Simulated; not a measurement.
Consider Pt(100).

The structure is that after relaxation.

The cell holds 4 atoms: 4 Pt. Cell: a = 2.772 Å, b = 2.772 Å, c = 23.880 Å, α = 90.0°, β = 90.0°, γ = 90.0°. Vacuum lies along c.

```xyz
4
Lattice="2.7719 0.0000 0.0000 0.0000 2.7719 0.0000 0.0000 0.0000 23.8800" Properties=species:S:1:pos:R:3
Pt    1.3859    1.3859    9.0000
Pt    0.0000    0.0000   10.9600
Pt    1.3859    1.3859   12.9183
Pt    0.0000    0.0000   14.8426
```

Method: plane-wave DFT, r2SCAN, built-in PAW. Run with cutoff 500 eV, 11×11×1 k-mesh, smearing width 0.1 eV, metal Pt, face 100, adsorbate Ca, site hollow, 4 layers, coverage 0, PAW set soft 2. Values taken over the cell's volume include its vacuum.

Running mean over 1.96 Å of the planar mean; the ramp of the sawtooth is left out.

Give the electron's electrostatic potential energy less the Fermi level against z at this level of theory.

In the vacuum the potential turns flat, and its height over the Fermi level, 5.71 eV, is the work function of the face beside that plateau.

Electron's electrostatic potential energy less the Fermi level against z:

| z (Å) | electron's electrostatic potential energy less the Fermi level (eV) |
| --- | --- |
| 3.0 | 5.71 |
| 3.5 | 5.71 |
| 4.0 | 5.71 |
| 4.5 | 5.71 |
| 5.0 | 5.71 |
| 5.5 | 5.70 |
| 6.0 | 5.67 |
| 6.5 | 5.55 |
| 7.0 | 5.04 |
| 7.5 | 2.70 |
| 8.0 | -2.85 |
| 8.5 | -8.55 |
| 9.0 | -11.0 |
| 9.5 | -11.6 |
| 10.0 | -11.7 |
| 10.5 | -11.9 |
| 11.0 | -12.0 |
| 11.5 | -12.0 |
| 12.0 | -12.1 |
| 12.5 | -12.1 |
| 13.0 | -12.1 |
| 13.5 | -12.2 |
| 14.0 | -12.2 |
| 14.5 | -11.7 |
| 15.0 | -10.7 |
| 15.5 | -7.05 |
| 16.0 | -0.897 |
| 16.5 | 3.79 |
| 17.0 | 5.28 |
| 17.5 | 5.60 |
| 18.0 | 5.68 |
| 18.5 | 5.70 |
| 19.0 | 5.70 |
| 19.5 | 5.70 |
| 20.0 | 5.70 |
| 20.5 | 5.70 |

Wall times in the study that this comes from, which may hold more runs than are used here, all on 4 threads of Arm Neoverse V2, shared host:

| run | level | formula | atoms | k-mesh | cutoff | wall time |
| --- | --- | --- | --- | --- | --- | --- |
| relaxation of atoms | r2SCAN | Pt | 4 | 11×11×1 | 500 eV | 36 s |
| relaxation of atoms and DOS | r2SCAN | CaPt16 | 17 | 6×6×1 | 500 eV | 9.6 min |
| relaxation of atoms and DOS | r2SCAN | CaPt8 | 18 | 6×6×1 | 500 eV | 10 min |
| SCF | revPBE | CaPt16 | 17 | 6×6×1 | 420 eV | 52 s |
| SCF | PBE | CaPt16 | 17 | 6×6×1 | 1142.9 eV | 3.5 min |
| SCF | RPBE | CaPt16 | 17 | 6×6×1 | 420 eV | 52 s |
| SCF | PBE | CaPt16 | 17 | 6×6×1 | 420 eV | 52 s |
| relaxation of atoms and DOS (altered settings) | r2SCAN | CaPt8 | 18 | 6×6×1 | 500 eV | 9.4 min |
| relaxation of atoms (altered settings) | LDA | Pt | 4 | 11×11×1 | 420 eV | 91 s |

[Logs are printed without paths, hosts, clocks, repeated set-up lines and the standing remarks that a program may print on its own settings, such as how far it seeks lower states.]

[Hosts, paths, dates, database ids (printed as entryN), source tags and the programs' standing remarks are cut or masked in the printed files.]

[Maps of the electrostatic potential energy from the program leave out the sawtooth potential of an applied field or a dipole correction, so their vacuum need not be flat; planar profiles and work functions include it.]
